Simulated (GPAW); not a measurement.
**Ballistic transport through benzene-1,4-diselenol between two Al chains, from relaxation to T(E)**

Aim: the conductance of benzene-1,4-diselenol between two Al chains after relaxation, and whether geometry, basis or functional moves it most.

Main program and level: GPAW 26.7.0; GPAW LCAO, PAW setups; relaxation of the junction within the symmetry of its start, lead ends held, in the first sound run; inputs show where later runs differ.

### 1. The structure

The cell holds 26 atoms: 14 Al, 2 Se, 6 C and 4 H. Cell: a = 10.803 Å, b = 11.053 Å, c = 39.015 Å, α = 90.0°, β = 90.0°, γ = 90.0°. Regions: left lead, 7 atoms (7 Al); channel, 12 atoms (2 Se, 6 C and 4 H); right lead, 7 atoms (7 Al). Vacuum lies along a and b. The structure is stacked along c, and the current runs across the ab planes.

### 2. Relaxation

Transmission follows bond lengths closely, so the atoms between the held lead ends are relaxed first, within whatever symmetry the start has.

File run.py:

```python
import json
from ase import Atoms
from ase.constraints import FixAtoms
from ase.optimize import BFGS
from gpaw import GPAW, FermiDirac

device = Atoms(
    ['Al', 'Al', 'Al', 'Al', 'Al', 'Al', 'Al', 'Se', 'C', 'H', 'H', 'C', 'C', 'C', 'C', 'H', 'H', 'C', 'Se', 'Al', 'Al', 'Al', 'Al', 'Al', 'Al', 'Al'],
    positions=[
        [5.40150, 5.52663, 1.20000],
        [5.40150, 5.52663, 3.60000],
        [5.40150, 5.52663, 6.00000],
        [5.40150, 5.52663, 8.40000],
        [5.40150, 5.52663, 10.80000],
        [5.40150, 5.52663, 13.20000],
        [5.40150, 5.52663, 15.60000],
        [5.40150, 3.25144, 16.18819],
        [5.40150, 3.25000, 18.10721],
        [3.25000, 3.25068, 18.27097],
        [7.55301, 3.25068, 18.27097],
        [4.18982, 3.25009, 18.80801],
        [6.61319, 3.25008, 18.80801],
        [4.18982, 3.25009, 20.20669],
        [6.61319, 3.25009, 20.20669],
        [3.25000, 3.25068, 20.74374],
        [7.55301, 3.25068, 20.74374],
        [5.40150, 3.25000, 20.90750],
        [5.40150, 3.25144, 22.82652],
        [5.40150, 5.52663, 23.41471],
        [5.40150, 5.52663, 25.81471],
        [5.40150, 5.52663, 28.21471],
        [5.40150, 5.52663, 30.61471],
        [5.40150, 5.52663, 33.01471],
        [5.40150, 5.52663, 35.41471],
        [5.40150, 5.52663, 37.81471]],
    cell=[[10.80301, 0.0, 0.0], [0.0, 11.05327, 0.0], [0.0, 0.0, 39.01471]],
    pbc=True)

device.set_constraint(FixAtoms([0, 1, 2, 3, 4, 5, 20, 21, 22, 23, 24, 25]))
device.calc = GPAW(mode='lcao', basis='dzp', xc='PBE', h=0.18,
                   kpts={'size': (1, 1, 2), 'gamma': True},
                   symmetry={'tolerance': 1e-3, 'extra_ids': [1, 1, 1, 1, 1, 1, 0, 0, 0, 0, 0, 0, 0, 0, 0, 0, 0, 0, 0, 0, 1, 1, 1, 1, 1, 1]},
                   occupations=FermiDirac(0.1), maxiter=250,
                   mixer=dict(beta=0.1, nmaxold=8, weight=100.0),
                   convergence=dict(density=0.0001), txt='relax.txt')
path = []
opt = BFGS(device, maxstep=0.15)
opt.attach(lambda: path.append((device.get_potential_energy(), device.positions.tolist(), device.get_forces().tolist())))
relaxed = bool(opt.run(fmax=0.05, steps=50))
json.dump(dict(relaxed=relaxed, path=path, positions=device.positions.tolist(), moments=device.get_magnetic_moments().tolist(),
               forces=device.get_forces(apply_constraint=False).tolist()), open('result.json', 'w'))
```

Started as:

```console
$ OMP_NUM_THREADS=1 OPENBLAS_NUM_THREADS=1 python run.py
```

Output:

```text
Step          Energy          fmax
BFGS:    0      -97.586182        1.250735
BFGS:    1      -97.670256        1.137112
BFGS:    2      -97.808872        0.833201
BFGS:    3      -97.901453        0.483001
BFGS:    4      -97.924726        0.363650
BFGS:    5      -97.951797        0.367414
BFGS:    6      -97.970406        0.359124
BFGS:    7      -97.981267        0.178444
BFGS:    8      -97.983651        0.118409
BFGS:    9      -97.984932        0.091867
BFGS:   10      -97.986396        0.101867
BFGS:   11      -97.989314        0.139486
BFGS:   12      -97.991557        0.184394
BFGS:   13      -97.994034        0.160003
BFGS:   14      -97.998779        0.127079
BFGS:   15      -98.001789        0.182301
BFGS:   16      -98.005443        0.216081
BFGS:   17      -98.008084        0.143368
BFGS:   18      -98.009419        0.122668
BFGS:   19      -98.010268        0.089842
BFGS:   20      -98.010848        0.071479
BFGS:   21      -98.012263        0.046034
```

Wall time 22 min (1 thread of Arm Neoverse V1, shared host); peak memory 2.1 GiB.

Step by step:

```
step  energy less that of the first step (eV)  largest force (eV/Å)
   1                                   0.0000                1.2507
   2                                  -0.0832                1.1371
   3                                  -0.2195                0.8332
   4                                  -0.3101                0.4830
   5                                  -0.3329                0.3636
   6                                  -0.3598                0.3674
   7                                  -0.3784                0.3591
   8                                  -0.3894                0.1784
   9                                  -0.3918                0.1184
  10                                  -0.3931                0.0919
  11                                  -0.3946                0.1019
  12                                  -0.3978                0.1395
  13                                  -0.4007                0.1844
  14                                  -0.4033                0.1600
  15                                  -0.4087                0.1271
  16                                  -0.4125                0.1823
  17                                  -0.4171                0.2161
  18                                  -0.4199                0.1434
  19                                  -0.4219                0.1227
  20                                  -0.4225                0.0898
  21                                  -0.4230                0.0715
  22                                  -0.4249                0.0460
```

The atoms that moved most (Å):

```
atom      dx      dy      dz  length
 Al7   0.000   0.214   0.261   0.337
Al20   0.000   0.214  -0.261   0.337
Se19   0.000   0.083   0.053   0.099
 Se8   0.000   0.083  -0.053   0.099
 H17   0.028  -0.006   0.016   0.033
 H16  -0.028  -0.006   0.016   0.033
 H11   0.028  -0.006  -0.016   0.033
 H10  -0.028  -0.006  -0.016   0.033
```

The relaxed structure:

```cif
data_structure
_symmetry_space_group_name_H-M 'P 1'
_symmetry_Int_Tables_number 1
_cell_length_a 10.8030
_cell_length_b 11.0533
_cell_length_c 39.0147
_cell_angle_alpha 90.000
_cell_angle_beta 90.000
_cell_angle_gamma 90.000
_cell_volume 4658.69
loop_
_atom_site_label
_atom_site_type_symbol
_atom_site_fract_x
_atom_site_fract_y
_atom_site_fract_z
_atom_site_occupancy
Al1 Al 0.50000 0.50000 0.03076 1
Al2 Al 0.50000 0.50000 0.09227 1
Al3 Al 0.50000 0.50000 0.15379 1
Al4 Al 0.50000 0.50000 0.21530 1
Al5 Al 0.50000 0.50000 0.27682 1
Al6 Al 0.50000 0.50000 0.33833 1
Al7 Al 0.50000 0.51932 0.40653 1
Se8 Se 0.50000 0.30171 0.41356 1
C9 C 0.50000 0.29554 0.46358 1
H10 H 0.29826 0.29352 0.46790 1
H11 H 0.70174 0.29352 0.46790 1
C12 C 0.38729 0.29321 0.48195 1
C13 C 0.61271 0.29321 0.48195 1
C14 C 0.38729 0.29321 0.51805 1
C15 C 0.61271 0.29321 0.51805 1
H16 H 0.29826 0.29352 0.53210 1
H17 H 0.70174 0.29352 0.53210 1
C18 C 0.50000 0.29554 0.53642 1
Se19 Se 0.50000 0.30171 0.58644 1
Al20 Al 0.50000 0.51932 0.59347 1
Al21 Al 0.50000 0.50000 0.66167 1
Al22 Al 0.50000 0.50000 0.72318 1
Al23 Al 0.50000 0.50000 0.78470 1
Al24 Al 0.50000 0.50000 0.84621 1
Al25 Al 0.50000 0.50000 0.90773 1
Al26 Al 0.50000 0.50000 0.96924 1
```

The relaxation lowered the energy of the cell by 0.425 eV (energies extrapolated to zero smearing; the optimiser's log prints free energies). The largest force left on a free atom is 0.046 eV/Å.

### 3. GPAW, dzp

The script solves lead and junction separately, takes H and S in the orbital basis, and joins semi-infinite leads through their self-energies; the dzp basis is the working standard.

This step: GPAW LCAO, PAW setups; Landauer transmission from Green's functions with principal layers (ASE), zero bias (GPAW 26.7.0).

File run.py:

```python
import json
import numpy as np
from ase import Atoms
from ase.transport.calculators import TransportCalculator
from gpaw import GPAW, FermiDirac
from gpaw.lcao.tools import get_lcao_hamiltonian
from scipy.linalg import eigh

# The junction with lead layers at both ends, along the third cell vector
device = Atoms(
    ['Al', 'Al', 'Al', 'Al', 'Al', 'Al', 'Al', 'Se', 'C', 'H', 'H', 'C', 'C', 'C', 'C', 'H', 'H', 'C', 'Se', 'Al', 'Al', 'Al', 'Al', 'Al', 'Al', 'Al'],
    positions=[
        [5.40150, 5.52663, 1.20000],
        [5.40150, 5.52663, 3.60000],
        [5.40150, 5.52663, 6.00000],
        [5.40150, 5.52663, 8.40000],
        [5.40150, 5.52663, 10.80000],
        [5.40150, 5.52663, 13.20000],
        [5.40150, 5.74024, 15.86084],
        [5.40150, 3.33491, 16.13500],
        [5.40150, 3.26663, 18.08655],
        [3.22213, 3.24438, 18.25497],
        [7.58088, 3.24438, 18.25497],
        [4.18387, 3.24094, 18.80328],
        [6.61914, 3.24093, 18.80328],
        [4.18387, 3.24094, 20.21142],
        [6.61914, 3.24094, 20.21142],
        [3.22213, 3.24438, 20.75974],
        [7.58088, 3.24438, 20.75974],
        [5.40150, 3.26663, 20.92816],
        [5.40150, 3.33491, 22.87971],
        [5.40150, 5.74024, 23.15387],
        [5.40150, 5.52663, 25.81471],
        [5.40150, 5.52663, 28.21471],
        [5.40150, 5.52663, 30.61471],
        [5.40150, 5.52663, 33.01471],
        [5.40150, 5.52663, 35.41471],
        [5.40150, 5.52663, 37.81471]],
    cell=[[10.80301, 0.0, 0.0], [0.0, 11.05327, 0.0], [0.0, 0.0, 39.01471]],
    pbc=True)

# One principal layer of the lead: the first 4 atoms of the device
lead = Atoms(
    ['Al', 'Al', 'Al', 'Al'],
    positions=[
        [5.40150, 5.52663, 1.20000],
        [5.40150, 5.52663, 3.60000],
        [5.40150, 5.52663, 6.00000],
        [5.40150, 5.52663, 8.40000]],
    cell=[[10.80301, 0.0, 0.0], [0.0, 11.05327, 0.0], [0.0, 0.0, 9.6]],
    pbc=True)

settings = dict(mode='lcao', basis='dzp', xc='PBE', h=0.2,
                occupations=FermiDirac(0.1), maxiter=250,
                mixer=dict(beta=0.1, nmaxold=8, weight=100.0),
                convergence=dict(density=0.0001))
energies = np.arange(-2, 2 + 1e-9, 0.025)
eta = 0.0001
n1, n2 = 1, 1
# k and -k transmit alike, so half of the mesh across the current serves
mesh = [(i, j) for i in range(n1) for j in range(n2) if (i, j) <= (-i % n1, -j % n2)]
weights = np.array([1 if (i, j) == (-i % n1, -j % n2) else 2 for i, j in mesh]) / (n1 * n2)

# [... helper functions left out ...]
fermi_lead = ground_state(lead, (1, 1, 12), 'lead.txt')
fermi_device = ground_state(device, (1, 1, 2), 'device.txt')
# [... loop over the mesh left out, but for ...]
        # Shift the lead onto the potential of the device's first layer
        shift = ((H[:, 0, 0] - H0[:, 0, 0]) / S0[0, 0]).real.mean()
# [...]
kT = 8.617333e-5 * 300
bias = [0.1, 0.2, 0.5, 1.0, 1.5, 2.0]
# [... integrals and printing left out ...]
```

Output:

```text
basis functions: device 306, principal layer 52
Fermi level: lead -3.4669 eV, device -3.3565 eV; lead shifted by 0.0160 eV
largest coupling past the next layer 1.40e-15 eV, largest misfit of the first layer 0.076 eV
  E-E_F (eV)   T (one spin)  channels
    -2.000    7.4073e-01    1.0000
    -1.975    7.3893e-01    1.0000
    -1.950    7.3933e-01    1.0000
    -1.925    7.4198e-01    1.0000
    -1.900    7.4696e-01    1.0000
    -1.875    7.5436e-01    1.0000
    -1.850    7.6423e-01    1.0000
    -1.825    7.7664e-01    1.0000
    -1.800    7.9164e-01    1.0000
    -1.775    8.0921e-01    1.0000
    -1.750    8.2929e-01    1.0000
    -1.725    8.5170e-01    1.0000
    -1.700    8.7607e-01    1.0000
    -1.675    9.0181e-01    1.0000
    -1.650    9.2795e-01    1.0000
    -1.625    9.5306e-01    1.0000
[...]
1.825    1.2796e-02    3.0000
     1.850    1.3901e-02    3.0000
     1.875    1.5103e-02    3.0000
     1.900    1.6408e-02    3.0000
     1.925    1.7827e-02    3.0000
     1.950    1.9368e-02    3.0000
     1.975    2.1041e-02    3.0000
     2.000    2.2856e-02    3.0000
conductance at 300 K: 0.02001 G0 a cell; thermopower 70.18 uV/K
current from the zero-bias T(E) at 0.1 V: 0.16223 uA
current from the zero-bias T(E) at 0.2 V: 0.37213 uA
current from the zero-bias T(E) at 0.5 V: 1.1722 uA
current from the zero-bias T(E) at 1.0 V: 1.2578 uA
current from the zero-bias T(E) at 1.5 V: 1.2777 uA
current from the zero-bias T(E) at 2.0 V: 1.2945 uA
```

It took 1.8 min on 1 thread; peak memory 1.8 GiB.

This step gave:

* conductance: 0.02001 G₀
* largest coupling past the next principal layer: 1.40e-15 eV
* largest misfit of the first principal layer: 0.07555 eV
* shift that aligns the lead: 0.01601 eV
* basis functions of the junction: 306
* basis functions of a principal layer: 52
* transmission at the Fermi level (one spin): 0.01786
* open channels of the lead at the Fermi level (one spin): 2

One spin. The transmission, zone mean by energy, zero at the Fermi level:

energy (eV), log10 transmission, zone mean and a bar from the least value:
```
   -2.000       -0.1 ##############################
   -1.800       -0.1 ##############################
   -1.600        0.0 ##############################
   -1.550        0.0 ##############################
   -1.400       -0.2 ##############################
   -1.200       -7.9 ##########
   -1.000       -8.4 ########
   -0.800      -10.8 ##
   -0.600      -11.6 
   -0.400      -10.9 ##
   -0.200       -1.0 ###########################
   -0.175       -0.8 ############################
    0.000       -1.7 #########################
    0.200       -2.4 ########################
    0.400       -2.8 #######################
    0.600       -3.0 ######################
    0.800       -3.1 ######################
    1.000       -3.0 ######################
    1.200       -2.8 #######################
    1.400       -2.5 ########################
    1.600       -2.2 ########################
    1.800       -1.9 #########################
    2.000       -1.6 ##########################
```

Crossings of the lead's bands, unfolded to its shortest repeat. Table of open channels, zone mean by energy, zero at the Fermi level:

```
energy (eV)  open channels, zone mean
     -2.000                         1
     -1.900                         1
     -1.800                         1
     -1.700                         1
     -1.600                         1
     -1.500                         1
     -1.400                         1
     -1.300                         1
     -1.200                         0
     -1.100                         0
     -1.000                         0
     -0.900                         0
     -0.800                         0
     -0.700                         0
     -0.600                         0
     -0.500                         0
     -0.400                         0
     -0.300                         2
     -0.200                         2
     -0.100                         2
      0.000                         2
      0.100                         2
      0.200                         2
      0.300                         2
      0.400                         2
      0.500                         2
      0.600                         2
      0.700                         2
      0.800                         2
      0.900                         2
      1.000                         3
      1.100                         3
      1.200                         3
      1.300                         3
      1.400                         3
      1.500                         3
      1.600                         3
      1.700                         3
      1.800                         3
      1.900                         3
      2.000                         3
```

Not self-consistent under bias; the bias window is split evenly. The current through one cell, from the zero-bias transmission by bias:

```
bias (V)  current through one cell, from the zero-bias transmission (μA)
   0.100                                                           0.162
   0.200                                                           0.372
   0.500                                                            1.17
   1.000                                                            1.26
   1.500                                                            1.28
   2.000                                                            1.29
```

Transmission of the three most open eigenchannels against energy, zero at the Fermi level:

```
energy (eV)  channel 1  channel 2  channel 3
     -2.000      0.741          0          0
     -1.800      0.792          0          0
     -1.600      0.975          0          0
     -1.400      0.648          0          0
     -1.200     1.3e-8          0          0
     -1.000     3.6e-9          0          0
     -0.800    1.6e-11          0          0
     -0.600    2.3e-12          0          0
     -0.400    6.7e-12    2.4e-12    2.4e-12
     -0.200     0.0930     2.0e-4    2.4e-12
      0.000     0.0175     3.7e-4          0
      0.200    0.00411     2.6e-4          0
      0.400    0.00149     2.1e-4          0
      0.600     8.1e-4     2.2e-4          0
      0.800     5.7e-4     2.7e-4          0
      1.000     5.7e-4     3.6e-4     4.9e-5
      1.200     1.0e-3     5.7e-4     1.6e-4
      1.400    0.00203     9.8e-4     1.9e-4
      1.600    0.00400    0.00189     2.3e-4
      1.800    0.00762    0.00389     2.8e-4
      2.000     0.0145    0.00805     3.5e-4
```

Couplings past the next layer reach 1.4e-15 eV, small enough to drop; the matrix elements of the cell's first layer differ from the bulk lead's by up to 0.076 eV. That layer keeps its own values in the calculation, and only beyond it is the lead taken as perfect. The Fermi levels of lead and junction count from different zeros of potential, one for each periodic cell; with both set to zero, the small remaining shift is what aligns them. By hand: G = 0.02001 × 77.48 μS = 1.55 μS, a resistance of 645 kΩ; at 0.1 V a linear junction would pass 0.155 μA, and the integral over the bias window gives 0.162 μA.

[end of part 1 of 3]

[Logs are printed without paths, hosts, clocks, repeated set-up lines and the standing remarks that a program may print on its own settings, such as how far it seeks lower states.]

[Hosts, paths, dates, database ids (printed as entryN), source tags and the programs' standing remarks are cut or masked in the printed files.]
